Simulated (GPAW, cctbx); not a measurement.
# Reading charge transfer from structure factors

HgF2, Fm-3m (no. 225), a = 5.6385 Å, b = 5.6385 Å, c = 5.6385 Å, α = 90.00°, β = 90.00°, γ = 90.00°.

```
atom  mult.    x    y    z
 Hg1      4    0    0    0
  F1      8  1/4  3/4  3/4
```

The structure was built from the fluorite structure type, with a starting volume within about 10 % of a database entry's, and then relaxed; it need not be the stable form.

Absolute values of the static structure factors of the conventional cell from DFT (PBE, GPAW) against free spherical atoms, in electrons:

| hkl | d (Å) | free atoms | crystal |
| --- | --- | --- | --- |
| 111 | 3.255 | 287.55 | 287.14 |
| 020 | 2.819 | 223.25 | 221.30 |
| 022 | 1.994 | 301.99 | 303.45 |
| 131 | 1.700 | 242.23 | 242.76 |
| 222 | 1.628 | 198.97 | 199.26 |
| 040 | 1.410 | 259.22 | 259.52 |
| 133 | 1.294 | 216.58 | 216.90 |
| 042 | 1.261 | 183.67 | 183.87 |
| 242 | 1.151 | 232.19 | 232.16 |
| 333 | 1.085 | 198.81 | 198.63 |

**Question.** Which way does charge move, and which reflections show it best?

Project each element's phase sum on the total phase. At low angle |F| should rise if density moves to atoms that scatter in phase and fall if it moves to atoms that scatter against it.

| hkl | Hg in phase | F in phase | change (e) | (%) |
| --- | --- | --- | --- | --- |
| 111 | +4.0 | 0.0 | -0.41 | -0.1 |
| 020 | +4.0 | -8.0 | -1.95 | -0.9 |
| 022 | +4.0 | +8.0 | +1.46 | +0.5 |
| 131 | +4.0 | 0.0 | +0.52 | +0.2 |
| 222 | +4.0 | -8.0 | +0.29 | +0.1 |
| 040 | +4.0 | +8.0 | +0.30 | +0.1 |
| 133 | +4.0 | 0.0 | +0.32 | +0.1 |
| 042 | +4.0 | -8.0 | +0.20 | +0.1 |

Low-angle reflections that set elements apart and change by more than 0.05 e: 111, 020 and 131. The real-space density gives Voronoi charges Hg +0.49, F -0.24 e. The signs that these charges predict hold for 111 and 020 and fail for 131, so the simple rule can't give the direction here. The reflections see the density near the nuclei and the atoms' change of size and shape; Voronoi cells count what crosses the midplanes.

Measured cost of the runs behind these results (HgF2), all on 1 thread of Intel Xeon at 2.80GHz (Skylake/Cascade Lake), shared host:

| program | run | level | atoms | k-mesh | cutoff | wall time |
| --- | --- | --- | --- | --- | --- | --- |
| GPAW | relaxation | PBE | 3 | 4×4×4 | 670 eV | 48 s |
| GPAW | SCF and density | PBE | 3 | 6×6×6 | 550 eV | 32 s |
| cctbx | structure factors | – | – | – | – | 0.85 s |

Each time is that of one step. Some steps read the files of earlier runs, which need not all be listed here.

[Outputs are excerpts: Python notices, other lines and further rows are left out; steps that failed or that the build refused (PBEsol, TPSS) are not shown.]

[Logs are printed without paths, hosts, clocks, repeated set-up lines and the standing remarks that a program may print on its own settings, such as how far it seeks lower states.]
